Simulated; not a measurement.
**O on V(110): change of the work function**

How does O on the top site change the work function of V(110) as the layer fills?

Method: plane-wave DFT, PBE, built-in PAW, in the first sound run; inputs show where later runs differ.

## Step 1: The structure

The cell holds 4 atoms: 4 V. Its edges and angles: a = 2.615 Å, b = 2.615 Å, c = 24.406 Å, α = 90.0°, β = 90.0°, γ = 70.5°. Vacuum lies along c.

## Step 2: The clean slab

The bare slab comes first, as the zero from which every change is counted. The two lowest layers are held at bulk places and the upper ones relax. The dipole correction removes the false field that a one-sided slab makes across the periodic vacuum, so each face gets a flat vacuum level of its own.

The input, input.yaml:

```yaml
crystal:
  lattice:
    - [2.1354624792, -1.51, 0.0]
    - [2.1354624792, 1.51, 0.0]
    - [0.0, 0.0, 24.4063874376]
  atoms:
    - { symbol: V, position: [0.0, 0.0, 0.368755926] }
    - { symbol: V, position: [0.5, 0.5, 0.4562519753] }
    - { symbol: V, position: [0.0, 0.0, 0.5437480247] }
    - { symbol: V, position: [0.5, 0.5, 0.631244074] }
kpoints:
  mp_grid: { grid: [12, 12, 1] }
hamiltonian:
  xc: pbe
scf:
  occupations: { method: fermi_dirac, width: 0.1 }
  convergence: { dr2_threshold: 1.0e-08 }
efield:
  axis: 3
  dipole_correction: true
  ramp_position: 0.97
  ramp_width: 0.06
relax:
  f_tol: 0.02
  max_steps: 60
  constraints: [{ sites: [0, 1] }]
output:
  write_potential: true
  write_density: true
  volumetric_format: npy
```

Command:

```
$ dft run input.yaml --threads 4 --pin off --max-ram 12288MiB --backend cpu --events-out ev --progress --plain --runs-dir out
```

Numbers of over 12 decimals in the logs are rounded to 6 here.

What it wrote:

```text
Engine: dft, x86_64-unknown-linux-gnu
Pseudopotentials: kind: paw
Pseudopotential: V, paw, valence charge 13, recommended cutoff 420 eV (normal), V.paw
Functional definition: PBE
  parameter kappa = 0.804
  parameter beta = 0.066725
  exchange = pbe_x(kappa = kappa, mu = beta*pi^2/3)
  correlation = pbe_c(beta = beta)
Crystal: 4 atoms, lattice volume = 157.399 Å³
Basis set: ecut = 420 eV, 3051 PW (Γ), exchange–correlation on 36×36×360 points (8 copies of the dense FFT grid, shifted against one another)
Bands: 32, of which v1, the nominal top of the filled ones, is band 26 counted from 1 (25 counted from 0)
Symmetry: 4 space group operations
k-points: 43 of 144
Non-local potential: V, projectors of the file, l = 0: 3, l = 1: 2, l = 2: 3, l = 3: 1
PAW form: soft (Blöchl's): semilocal exchange-correlation on the pseudo side does not see the compensation charge
PAW one-centre angular grid: V, 590 points (default); XC on 64 Gauss nodes
Initial density: superposition of atomic densities (neutral atoms: chi_scale 0, normalization atom), corrected by the library's trained network
Initial wavefunctions: pseudopotential atomic-orbital guess
Functional: x = pbe(κ = 0.804, μ = 0.219515), c = pbe(β = 0.066725)
SCF iter   1: F=—  HF=-11647.722970 eV  |F-HF|=—  |Δ(HF+E_count)|=         —  Δρ=5.17e-3  dr2=2.39e-1  ethr=1.77e-3  p=0.000 e·Å  D=2.37e-13 V/Å  ΔV_dip=-0.00 eV  dr2_dipole=4.30e-7  V_vac-E_F(+/−)=4.79/4.79 eV  ⟨swp⟩=7.5  Hψ=6163  notcnv=0
efield: sawtooth ramp at fractional position 0.9700 (set: `efield.ramp_position`, or a place that a band, a saddle search or an elastic batch's reference lends), width 0.0600; the density the first Hamiltonian is built on has a dipole p = 0.000 e·Å; the dipole correction subtracts the counter field D = 2.37e-13 V/Å, which shifts the + side's vacuum level by -0.00 eV against the − side's; the planar-averaged density in the ramp window peaks in size at 3.1e-5 e/Å³
preconditioner: auto → LDOS  [metal: Δε(μ)=0.005 eV  Ē_g=2.720 eV  σ=0.100 eV  W_gap=0.01  n_scr=16 (ndim 8)  ℏωp=13.2 eV  f_vac=0.577  D(μ)=7.21/eV (n_scr^D=66)  β→1.0]
SCF iter   2: F=—  HF=-11647.718350 eV  |F-HF|=—  |Δ(HF+E_count)|=   4.62e-3  Δρ=4.09e-3  dr2=4.12e-2  ethr=4.60e-4  p=0.000 e·Å  D=8.67e-6 V/Å  ΔV_dip=-0.00 eV  dr2_dipole=3.24e-7  V_vac-E_F(+/−)=4.73/4.73 eV  ⟨swp⟩=2.2  Hψ=2346  notcnv=0
SCF iter   3: F=—  HF=-11647.712178 eV  |F-HF|=—  |Δ(HF+E_count)|=   6.17e-3  Δρ=1.63e-3  dr2=5.49e-3  ethr=7.93e-5  p=-0.000 e·Å  D=-5.94e-5 V/Å  ΔV_dip=0.00 eV  dr2_dipole=2.00e-7  V_vac-E_F(+/−)=4.78/4.78 eV  ⟨swp⟩=2.9  Hψ=2799  notcnv=0
SCF iter   4: F=—  HF=-11647.711413 eV  |F-HF|=—  |Δ(HF+E_count)|=   7.65e-4  Δρ=2.50e-4  dr2=1.30e-4  ethr=1.06e-5  p=-0.000 e·Å  D=-5.15e-6 V/Å  ΔV_dip=0.00 eV  dr2_dipole=2.10e-7  V_vac-E_F(+/−)=4.77/4.77 eV  ⟨swp⟩=2.2  Hψ=1913  notcnv=0
SCF iter   5: F=—  HF=-11647.711527 eV  |F-HF|=—  |Δ(HF+E_count)|=   1.14e-4  Δρ=1.30e-4  dr2=3.74e-5  ethr=2.49e-7  p=-0.000 e·Å  D=-1.68e-5 V/Å  ΔV_dip=0.00 eV  dr2_dipole=3.95e-7  V_vac-E_F(+/−)=4.78/4.78 eV  ⟨swp⟩=3.3  Hψ=2770  notcnv=0
SCF iter   6: F=—  HF=-11647.711470 eV  |F-HF|=—  |Δ(HF+E_count)|=   5.71e-5  Δρ=5.82e-5  dr2=6.46e-6  ethr=7.20e-8  p=0.000 e·Å  D=1.79e-6 V/Å  ΔV_dip=-0.00 eV  dr2_dipole=5.22e-8  V_vac-E_F(+/−)=4.78/4.78 eV  ⟨swp⟩=2.0  Hψ=2040  notcnv=0
SCF iter   7: F=—  HF=-11647.711475 eV  |F-HF|=—  |Δ(HF+E_count)|=   5.24e-6  Δρ=1.38e-5  dr2=1.24e-6  ethr=1.24e-8  p=0.000 e·Å  D=3.04e-7 V/Å  ΔV_dip=-0.00 eV  dr2_dipole=8.55e-11  V_vac-E_F(+/−)=4.78/4.78 eV  ⟨swp⟩=2.3  Hψ=2051  notcnv=0
SCF iter   8: F=—  HF=-11647.711475 eV  |F-HF|=—  |Δ(HF+E_count)|=   2.24e-7  Δρ=8.88e-6  dr2=3.95e-7  ethr=2.38e-9  p=0.000 e·Å  D=1.63e-7 V/Å  ΔV_dip=-0.00 eV  dr2_dipole=6.42e-11  V_vac-E_F(+/−)=4.78/4.78 eV  ⟨swp⟩=2.1  Hψ=1782  notcnv=0
SCF iter   9: F=—  HF=-11647.711475 eV  |F-HF|=—  |Δ(HF+E_count)|=   6.78e-8  Δρ=2.33e-6  dr2=1.39e-8  ethr=7.59e-10  p=0.000 e·Å  D=7.57e-7 V/Å  ΔV_dip=-0.00 eV  dr2_dipole=5.58e-10  V_vac-E_F(+/−)=4.79/4.79 eV  ⟨swp⟩=1.9  Hψ=1608  notcnv=0
SCF iter  10: F=-11647.711475 eV  HF=-11647.711475 eV  |F-HF|=5.09e-9  |Δ(HF+E_count)|=   1.54e-8  Δρ=1.11e-6  dr2=2.58e-9  ethr=1.92e-11  p=-0.000 e·Å  D=-1.12e-7 V/Å  ΔV_dip=0.00 eV  dr2_dipole=3.00e-10  V_vac-E_F(+/−)=4.79/4.79 eV  ⟨swp⟩=10.0  Hψ=9052  notcnv=0
SCF 1 converged in 10 iterations: F = -11647.711475 eV  dr2 = 2.58e-9
  greatest PAW one-centre occupation: 1.000 electrons in one spin orbital (limit 2), on the V atom at site 2 (counted from 0), in its partial waves of l = 0
relax step   1: F+E_penalty+E_count = -11647.71147510 eV  Δ(F+E_penalty+E_count) = +0.000e0 eV  max|allowed force component| = 5.561e-1 eV/Å  Δτ_max = 0.0000 Å  (10 SCF iters, accepted)
Initial density: handed on by an earlier stage of this run
Initial wavefunctions: those handed on with the density
SCF iter   1: F=—  HF=-11647.873453 eV  |F-HF|=—  |Δ(HF+E_count)|=         —  Δρ=1.96e-2  dr2=4.06e0  ethr=3.10e-3  p=-0.000 e·Å  D=-1.35e-6 V/Å  ΔV_dip=0.00 eV  dr2_dipole=4.19e-1  V_vac-E_F(+/−)=4.81/4.81 eV  ⟨swp⟩=4.3  Hψ=3721  notcnv=0
efield: sawtooth ramp at fractional position 0.9700 (set: `efield.ramp_position`, or a place that a band, a saddle search or an elastic batch's reference lends), width 0.0600; the density the first Hamiltonian is built on has a dipole p = -0.000 e·Å; the dipole correction subtracts the counter field D = -1.35e-6 V/Å, which shifts the + side's vacuum level by +0.00 eV against the − side's; the planar-averaged density in the ramp window peaks in size at 5.7e-6 e/Å³
preconditioner: auto → LDOS  [metal: Δε(μ)=0.029 eV  Ē_g=2.817 eV  σ=0.100 eV  W_gap=0.07  n_scr=16 (ndim 8)  ℏωp=13.2 eV  f_vac=0.582  D(μ)=6.72/eV (n_scr^D=56)  β→1.0]
SCF iter   2: F=—  HF=-11647.786444 eV  |F-HF|=—  |Δ(HF+E_count)|=   8.70e-2  Δρ=7.00e-3  dr2=4.05e-1  ethr=3.10e-3  p=0.010 e·Å  D=1.11e-2 V/Å  ΔV_dip=-0.27 eV  dr2_dipole=5.04e-3  V_vac-E_F(+/−)=4.49/4.76 eV  ⟨swp⟩=2.0  Hψ=2039  notcnv=0
SCF iter   3: F=—  HF=-11647.765176 eV  |F-HF|=—  |Δ(HF+E_count)|=   2.13e-2  Δρ=2.20e-3  dr2=3.83e-2  ethr=7.78e-4  p=0.002 e·Å  D=2.51e-3 V/Å  ΔV_dip=-0.06 eV  dr2_dipole=4.66e-3  V_vac-E_F(+/−)=4.73/4.80 eV  ⟨swp⟩=2.2  Hψ=2069  notcnv=0
SCF iter   4: F=—  HF=-11647.760736 eV  |F-HF|=—  |Δ(HF+E_count)|=   4.44e-3  Δρ=8.00e-4  dr2=1.87e-3  ethr=7.36e-5  p=0.003 e·Å  D=3.95e-3 V/Å  ΔV_dip=-0.10 eV  dr2_dipole=2.94e-5  V_vac-E_F(+/−)=4.70/4.79 eV  ⟨swp⟩=3.2  Hψ=2665  notcnv=0
[...]
SCF iter   4: F=—  HF=-11647.767059 eV  |F-HF|=—  |Δ(HF+E_count)|=   8.22e-4  Δρ=2.58e-4  dr2=2.11e-4  ethr=9.11e-6  p=0.004 e·Å  D=4.48e-3 V/Å  ΔV_dip=-0.11 eV  dr2_dipole=1.99e-5  V_vac-E_F(+/−)=4.68/4.79 eV  ⟨swp⟩=3.2  Hψ=2446  notcnv=0
SCF iter   5: F=—  HF=-11647.767088 eV  |F-HF|=—  |Δ(HF+E_count)|=   2.82e-5  Δρ=9.68e-5  dr2=1.92e-5  ethr=4.05e-7  p=0.004 e·Å  D=4.36e-3 V/Å  ΔV_dip=-0.11 eV  dr2_dipole=1.54e-7  V_vac-E_F(+/−)=4.69/4.79 eV  ⟨swp⟩=2.5  Hψ=2200  notcnv=0
SCF iter   6: F=—  HF=-11647.767039 eV  |F-HF|=—  |Δ(HF+E_count)|=   4.84e-5  Δρ=3.08e-5  dr2=2.99e-6  ethr=3.70e-8  p=0.004 e·Å  D=4.23e-3 V/Å  ΔV_dip=-0.10 eV  dr2_dipole=1.12e-7  V_vac-E_F(+/−)=4.69/4.79 eV  ⟨swp⟩=2.2  Hψ=1907  notcnv=0
SCF iter   7: F=—  HF=-11647.767039 eV  |F-HF|=—  |Δ(HF+E_count)|=   2.98e-7  Δρ=1.92e-5  dr2=1.16e-6  ethr=5.75e-9  p=0.004 e·Å  D=4.17e-3 V/Å  ΔV_dip=-0.10 eV  dr2_dipole=7.90e-8  V_vac-E_F(+/−)=4.69/4.79 eV  ⟨swp⟩=2.0  Hψ=1804  notcnv=0
SCF iter   8: F=—  HF=-11647.767040 eV  |F-HF|=—  |Δ(HF+E_count)|=   2.44e-7  Δρ=7.94e-6  dr2=2.22e-7  ethr=2.24e-9  p=0.004 e·Å  D=4.13e-3 V/Å  ΔV_dip=-0.10 eV  dr2_dipole=2.44e-9  V_vac-E_F(+/−)=4.69/4.79 eV  ⟨swp⟩=2.1  Hψ=1693  notcnv=0
SCF iter   9: F=—  HF=-11647.767040 eV  |F-HF|=—  |Δ(HF+E_count)|=   3.36e-8  Δρ=1.72e-6  dr2=1.71e-8  ethr=4.28e-10  p=0.004 e·Å  D=4.10e-3 V/Å  ΔV_dip=-0.10 eV  dr2_dipole=1.27e-10  V_vac-E_F(+/−)=4.69/4.79 eV  ⟨swp⟩=2.0  Hψ=1751  notcnv=0
SCF iter  10: F=-11647.767040 eV  HF=-11647.767040 eV  |F-HF|=8.71e-10  |Δ(HF+E_count)|=   4.87e-9  Δρ=6.72e-7  dr2=1.46e-9  ethr=1.92e-11  p=0.004 e·Å  D=4.10e-3 V/Å  ΔV_dip=-0.10 eV  dr2_dipole=4.94e-11  V_vac-E_F(+/−)=4.69/4.79 eV  ⟨swp⟩=9.3  Hψ=8757  notcnv=0
SCF 3 converged in 10 iterations: F = -11647.767040 eV  dr2 = 1.46e-9
relax step   3: F+E_penalty+E_count = -11647.76703978 eV  Δ(F+E_penalty+E_count) = -6.393e-3 eV  max|allowed force component| = 2.959e-2 eV/Å  Δτ_max = 0.0581 Å  (10 SCF iters, accepted)
SCF iter   1: F=—  HF=-11647.767549 eV  |F-HF|=—  |Δ(HF+E_count)|=         —  Δρ=1.11e-3  dr2=1.07e-2  ethr=1.41e-4  p=0.004 e·Å  D=4.10e-3 V/Å  ΔV_dip=-0.10 eV  dr2_dipole=4.82e-4  V_vac-E_F(+/−)=4.69/4.79 eV  ⟨swp⟩=1.7  Hψ=2168  notcnv=0
efield: sawtooth ramp at fractional position 0.9700 (set: `efield.ramp_position`, or a place that a band, a saddle search or an elastic batch's reference lends), width 0.0600; the density the first Hamiltonian is built on has a dipole p = 0.004 e·Å; the dipole correction subtracts the counter field D = 4.10e-3 V/Å, which shifts the + side's vacuum level by -0.10 eV against the − side's; the planar-averaged density in the ramp window peaks in size at 3.9e-6 e/Å³
preconditioner: auto → LDOS  [metal: Δε(μ)=0.005 eV  Ē_g=2.795 eV  σ=0.100 eV  W_gap=0.01  n_scr=16 (ndim 8)  ℏωp=13.2 eV  f_vac=0.583  D(μ)=6.99/eV (n_scr^D=58)  β→1.0]
SCF iter   2: F=—  HF=-11647.767270 eV  |F-HF|=—  |Δ(HF+E_count)|=   2.79e-4  Δρ=3.83e-4  dr2=9.27e-4  ethr=2.05e-5  p=0.003 e·Å  D=3.42e-3 V/Å  ΔV_dip=-0.08 eV  dr2_dipole=7.76e-6  V_vac-E_F(+/−)=4.71/4.80 eV  ⟨swp⟩=1.0  Hψ=1720  notcnv=0
SCF iter   3: F=—  HF=-11647.767214 eV  |F-HF|=—  |Δ(HF+E_count)|=   5.64e-5  Δρ=1.32e-4  dr2=1.17e-4  ethr=1.78e-6  p=0.003 e·Å  D=3.93e-3 V/Å  ΔV_dip=-0.10 eV  dr2_dipole=7.02e-6  V_vac-E_F(+/−)=4.70/4.79 eV  ⟨swp⟩=2.9  Hψ=2496  notcnv=0
SCF iter   4: F=—  HF=-11647.767201 eV  |F-HF|=—  |Δ(HF+E_count)|=   1.24e-5  Δρ=3.63e-5  dr2=6.64e-6  ethr=2.25e-7  p=0.003 e·Å  D=3.85e-3 V/Å  ΔV_dip=-0.09 eV  dr2_dipole=8.02e-7  V_vac-E_F(+/−)=4.70/4.79 eV  ⟨swp⟩=2.3  Hψ=2013  notcnv=0
SCF iter   5: F=—  HF=-11647.767140 eV  |F-HF|=—  |Δ(HF+E_count)|=   6.14e-5  Δρ=1.09e-5  dr2=3.79e-7  ethr=1.28e-8  p=0.003 e·Å  D=3.86e-3 V/Å  ΔV_dip=-0.09 eV  dr2_dipole=4.07e-8  V_vac-E_F(+/−)=4.70/4.79 eV  ⟨swp⟩=2.1  Hψ=1808  notcnv=0
SCF iter   6: F=—  HF=-11647.767140 eV  |F-HF|=—  |Δ(HF+E_count)|=   3.87e-7  Δρ=3.23e-6  dr2=2.94e-8  ethr=7.29e-10  p=0.003 e·Å  D=3.88e-3 V/Å  ΔV_dip=-0.09 eV  dr2_dipole=1.49e-11  V_vac-E_F(+/−)=4.70/4.79 eV  ⟨swp⟩=2.1  Hψ=1817  notcnv=0
SCF iter   7: F=-11647.767140 eV  HF=-11647.767140 eV  |F-HF|=2.78e-9  |Δ(HF+E_count)|=   2.20e-8  Δρ=1.90e-6  dr2=9.38e-9  ethr=1.92e-11  p=0.003 e·Å  D=3.89e-3 V/Å  ΔV_dip=-0.09 eV  dr2_dipole=3.32e-10  V_vac-E_F(+/−)=4.70/4.79 eV  ⟨swp⟩=9.7  Hψ=8972  notcnv=0
SCF 4 converged in 7 iterations: F = -11647.767140 eV  dr2 = 9.38e-9
relax step   4: F+E_penalty+E_count = -11647.76714041 eV  Δ(F+E_penalty+E_count) = -1.006e-4 eV  max|allowed force component| = 5.380e-4 eV/Å  Δτ_max = 0.0078 Å  (7 SCF iters, accepted)
NSCF: frozen V_eff on 43 k-points
the band table was solved once a step of the walk had ended and its energy, with any forces and stress, was formed, with the checks that follow a solve (7187 applications of the Hamiltonian). They found nothing against the state; the energy, forces and stress were not computed again (output.eigenvalues in the input reference)
WARN: The input density's exchange-correlation potential varies sharply where the density is thin. Do not read a vacuum level from v_tot or v_xc, or from such a field of the output density. On a cell that repeats whose density bears no net charge and no dipole along the vacuum's axis use v_es (v_loc + v_h of the components); under efield.dipole_correction with no amplitude use v_es + v_field, which holds any external [...]
SCF converged after 7 iterations
Free energy (F): -11647.767140 eV
Harris-Foulkes:  -11647.767140 eV  (|F-HF|=2.78e-9)
Internal energy: -11647.538836 eV  (E = F + TS)
E sigma→0 (E₀):  -11647.652988 eV
Entropy (-TS):   -0.228304 eV (-57.076 meV/atom)
Fermi energy:    2.732027 eV
Dipole field:    D = 0.003863 V/Å  (p = 0.003360 e·Å, saw-weighted, corrected)
Work function:   Φ+ = 4.6991 eV   Φ− = 4.7933 eV
Levels:          The Fermi level and band energies are counted from a zero that moves with the ramp; work functions are not
--- Per-component energies (eV) ---
  E_band       = -1299.172344
  E_kinetic    = 1340.922270
  E_local      = -72367.313527  (includes V_loc(G=0)·N_el)
  E_nonlocal   = -179.140970
  E_hartree    = 35678.237882
  E_xc         = -518.672983
  E_vxc        = -657.245186  (∫ρ·V_xc dr)
  E_paw        = -4452.040345  (= ΣΔE_a)
  E_vpaw       = -792.878696  (= ΣTr[D̂ρ^β])
  E_aug_tail   = 0.001056  (compensation charges beyond the density's cutoff)
  E_efield     = 0.000006  (sawtooth field / dipole correction)
  E_vefield    = 0.012275  (∫n·V_field dr)
  E_ewald      = 28850.467774
  E_smearing   = -0.228304  (= −TS)
  E_closure    = -0.000000  (closes the sum)
  Σ components = -11647.767140   (vs F -11647.767140, Δ=0.00e0)
--- Forces (eV/Å), atoms counted from 1 ---
  atom   1  V      0.00000000     0.00000000     0.56659772
  atom   2  V     -0.00000000     0.00000000    -0.56615694
  atom   3  V     -0.00000000     0.00000000    -0.00053799
  atom   4  V      0.00000000     0.00000000     0.00014185
  max |Σ_I F_I| component: 4.47e-5 eV/Å
--- Band table (eV; the first three rows and the last of 43) ---
  k-point 0: bands = [... 22 lower, 2.3073, 2.4877, 2.5236, 3.0056, 3.0062, 3.1422, 3.2161, 4.0113, ... 2 higher]
  k-point 1: bands = [... 22 lower, 2.2552, 2.4617, 2.5296, 2.8708, 2.9855, 3.1411, 3.2520, 3.7202, ... 2 higher]
  k-point 2: bands = [... 22 lower, 2.1404, 2.3394, 2.4936, 2.5538, 2.7271, 3.0432, 3.4687, 3.5554, ... 2 higher]
  k-point 42: bands = [... 22 lower, 1.7050, 2.0457, 2.7250, 3.9432, 4.2407, 4.3045, 4.6264, 4.9361, ... 2 higher]
--- Relaxed structure (4 steps of the walk, 4 accepted, 0 SCFs on fresh bases) ---
  F+E_penalty+E_count = -11647.76714041 eV   max|allowed force component| = 5.380e-4 eV/Å
  atoms:
    - { symbol: V, position: [0.0, 0.0, 0.368756] }
    - { symbol: V, position: [0.500000, 0.500000, 0.4562519753] }
    - { symbol: V, position: [-1.5947388854271546e-18, -1.5947388854271546e-18, 0.542072] }
    - { symbol: V, position: [0.500000, 0.500000, 0.622915] }
```

The job ended after 33 s (4 threads of Intel Xeon Platinum 8259CL at 2.50GHz (Skylake/Cascade Lake), shared host; peak memory 0.59 GiB).

This run has no spin polarisation, although V can carry a moment.

Step by step:

| step | energy less that of the first step (eV) | largest force component (eV/Å) |
| --- | --- | --- |
| 1 | 0.0000 | 0.5561 |
| 2 | -0.0492 | 0.2232 |
| 3 | -0.0556 | 0.0296 |
| 4 | -0.0557 | 0.0005 |

Forces are held to the 4 operations that the run works with; a distortion that breaks them can't arise in this run.

The atoms that moved most (Å):

| atom | dx | dy | dz | length |
| --- | --- | --- | --- | --- |
| V4 | 0.000 | 0.000 | -0.203 | 0.203 |
| V3 | 0.000 | 0.000 | -0.041 | 0.041 |

Final coordinates:

```xyz
4
Lattice="2.1355 -1.5100 0.0000 2.1355 1.5100 0.0000 0.0000 0.0000 24.4064" Properties=species:S:1:pos:R:3
V     0.0000    0.0000    9.0000
V     2.1355    0.0000   11.1355
V     0.0000    0.0000   13.2300
V     2.1355    0.0000   15.2031
```

Numbers from this step:

| Item | Value |
| --- | --- |
| energy at zero smearing | -11647.6530 eV |
| work function, upper face | 4.699 eV |
| work function, lower face | 4.793 eV |
| dipole along the normal | 0.003360 e·Å |
| step between the vacuum levels | -0.09428 eV |

Running mean over 2.135 Å of the planar mean; the ramp of the sawtooth is left out. The electron's electrostatic potential energy less the Fermi level by z:

z (Å), electron's electrostatic potential energy less the Fermi level (eV) and a bar from the least value:
```
      3.0       4.79 ##############################
      3.5       4.79 ##############################
      4.0       4.79 ##############################
      4.5       4.79 ##############################
      5.0       4.78 ##############################
      5.5       4.75 ##############################
      6.0       4.66 ##############################
      6.5       4.37 #############################
      7.0       3.50 ###########################
      7.5       0.95 ######################
      8.0      -3.01 #############
      8.5      -6.52 #####
      9.0      -7.87 ##
      9.5      -7.87 ##
     10.0      -7.76 ###
     10.5      -7.73 ###
     11.0      -7.74 ###
     11.5      -7.88 ##
     12.0      -8.01 ##
     12.5      -8.00 ##
     13.0      -7.90 ##
     13.5      -8.31 #
     14.0      -8.88 
     14.5      -8.92 
     15.0      -8.41 #
     15.5      -7.45 ###
     16.0      -4.63 #########
     16.5      -0.66 ##################
     17.0       2.67 #########################
     17.5       4.04 ############################
     18.0       4.48 #############################
     18.5       4.63 ##############################
     19.0       4.68 ##############################
     19.5       4.69 ##############################
     20.0       4.70 ##############################
     20.5       4.70 ##############################
     21.0       4.70 ##############################
```

The relaxation took 4 steps and lowered the energy by 0.056 eV; the largest force on the free atoms ends at 5.4e-4 eV/Å.

The work function of the upper face is 4.70 eV.

(Continued in part 2 of 5.)

[Logs are printed without paths, hosts, clocks, repeated set-up lines and the standing remarks that a program may print on its own settings, such as how far it seeks lower states.]

[Hosts, paths, dates, database ids (printed as entryN), source tags and the programs' standing remarks are cut or masked in the printed files.]

[Maps of the electrostatic potential energy from the program leave out the sawtooth potential of an applied field or a dipole correction, so their vacuum need not be flat; planar profiles and work functions include it.]
